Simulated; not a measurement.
```cif
data_zn2pd11
_symmetry_space_group_name_H-M 'P 1'
_symmetry_Int_Tables_number 1
_cell_length_a 2.7505
_cell_length_b 2.7505
_cell_length_c 73.1641
_cell_angle_alpha 90.000
_cell_angle_beta 90.000
_cell_angle_gamma 120.000
_cell_volume 479.35
loop_
_atom_site_label
_atom_site_type_symbol
_atom_site_fract_x
_atom_site_fract_y
_atom_site_fract_z
_atom_site_occupancy
Pd1 Pd 0.00000 0.00000 0.09568 1
Pd2 Pd 0.33333 0.66667 0.12637 1
Pd3 Pd 0.66667 0.33333 0.15707 1
Pd4 Pd 0.00000 0.00000 0.18776 1
Pd5 Pd 0.33333 0.66667 0.21846 1
Pd6 Pd 0.66667 0.33333 0.24915 1
Pd7 Pd 0.00000 0.00000 0.27985 1
Pd8 Pd 0.33333 0.66667 0.31054 1
Pd9 Pd 0.66667 0.33333 0.34124 1
Pd10 Pd 0.00000 0.00000 0.37193 1
Pd11 Pd 0.33333 0.66667 0.40263 1
Zn12 Zn 0.66667 0.33333 0.43384 1
Zn13 Zn 0.33333 0.66667 0.46557 1
Zn14 Zn 0.66667 0.33333 0.49730 1
Zn15 Zn 0.33333 0.66667 0.52903 1
Pd16 Pd 0.33333 0.66667 0.59737 1
Pd17 Pd 0.66667 0.33333 0.62807 1
Pd18 Pd 0.00000 0.00000 0.65876 1
Pd19 Pd 0.33333 0.66667 0.68946 1
Pd20 Pd 0.66667 0.33333 0.72015 1
Pd21 Pd 0.00000 0.00000 0.75085 1
Pd22 Pd 0.33333 0.66667 0.78154 1
Pd23 Pd 0.66667 0.33333 0.81224 1
Pd24 Pd 0.00000 0.00000 0.84293 1
Pd25 Pd 0.33333 0.66667 0.87363 1
Pd26 Pd 0.66667 0.33333 0.90432 1
_calc_subject 'Pd(111) + 4 layers Zn(0001) / 5.0 Å vacuum / Pd(111) under bias'
_calc_method 'plane-wave DFT, PBE, PAW files; density and current solved under bias between two reservoirs (Landauer), atoms on ideal sites; PAW set soft_1 (and 1 further level or step)'
_calc_program 'unnamed code'
_calc_settings_of_one_run 'cutoff 420 eV, 8×8×1 k-mesh, Fermi-Dirac occupations, smearing width 0.1 eV, lead face Pd(111), overlayer Zn(0001), overlayer layers 4, gap 5 A, plane to plane, PAW set soft 1'
_calc_cost '1 run, 21 min in all on 4 threads of Arm Neoverse V1, shared host (the runs of this entry)'
_calc_notes 'The program’s warnings: xc potential rough in thin density. On every other k-point the current differs by up to 3.8 % (at -0.5 V), a sign, though no proof, that the mesh serves.'
_calc_conductance_at_0_v '2.6e13 S/m²'
_calc_current_density_at_minus_1_v '-3.26e13 A/m²'
_calc_current_density_at_minus_0p5_v '-1.48e13 A/m²'
_calc_current_density_at_0p5_v '1.33e13 A/m²'
_calc_current_density_at_1_v '3.01e13 A/m²'
_calc_voltage_drop_at_1_v '0.992 V'
```

[Logs are printed without paths, hosts, clocks, repeated set-up lines and the standing remarks that a program may print on its own settings, such as how far it seeks lower states.]

[Hosts, paths, dates, database ids (printed as entryN), source tags and the programs' standing remarks are cut or masked in the printed files.]
